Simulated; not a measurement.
```cif
data_crse2
_symmetry_space_group_name_H-M 'P 1'
_symmetry_Int_Tables_number 1
_cell_length_a 3.4299
_cell_length_b 3.4299
_cell_length_c 21.1587
_cell_angle_alpha 90.000
_cell_angle_beta 90.000
_cell_angle_gamma 120.000
_cell_volume 215.57
loop_
_atom_site_label
_atom_site_type_symbol
_atom_site_fract_x
_atom_site_fract_y
_atom_site_fract_z
_atom_site_occupancy
Se1 Se 0.66667 0.33333 0.42536 1
Cr2 Cr 0.00000 0.00000 0.50000 1
Se3 Se 0.33333 0.66667 0.57464 1
_calc_subject '1T-CrSe2 monolayer in a perpendicular field'
_calc_method 'plane-wave DFT, PBE+U-D3(BJ), built-in PAW (and 2 further levels or steps)'
_calc_program 'unnamed code'
_calc_settings_of_one_run 'cutoff 420 eV, 18×18×1 k-mesh, smearing width 0.02585 eV, collinear spin, 1 layers, stack 1T-CrSe2 monolayer, Hubbard terms Cr d U_eff 3 eV, starting moments -0.26 2.99 -0.26 μB'
_calc_cost '11 runs, 6.4 min in all on 4 threads of Arm Neoverse V2, shared host (the runs of this entry)'
_calc_notes 'The run is spin-polarised, with a total moment of 2.54 μB a cell (absolute 4.08). The program’s warnings: dispersion switch in reach, filled band counts differ across k points and stability check not made. Spin-orbit coupling is left out.'
_calc_gap_without_field 'none'
_calc_work_function_upper_face '6.00 eV'
_calc_equivalent_conductor_thickness_atoms_held '5.41 Å'
_calc_equivalent_conductor_thickness_atoms_relaxed '5.41 Å'
```

[Logs are printed without paths, hosts, clocks, repeated set-up lines and the standing remarks that a program may print on its own settings, such as how far it seeks lower states.]

[Hosts, paths, dates, database ids (printed as entryN), source tags and the programs' standing remarks are cut or masked in the printed files.]

[Maps of the electrostatic potential energy from the program leave out the sawtooth potential of an applied field or a dipole correction, so their vacuum need not be flat; planar profiles and work functions include it.]
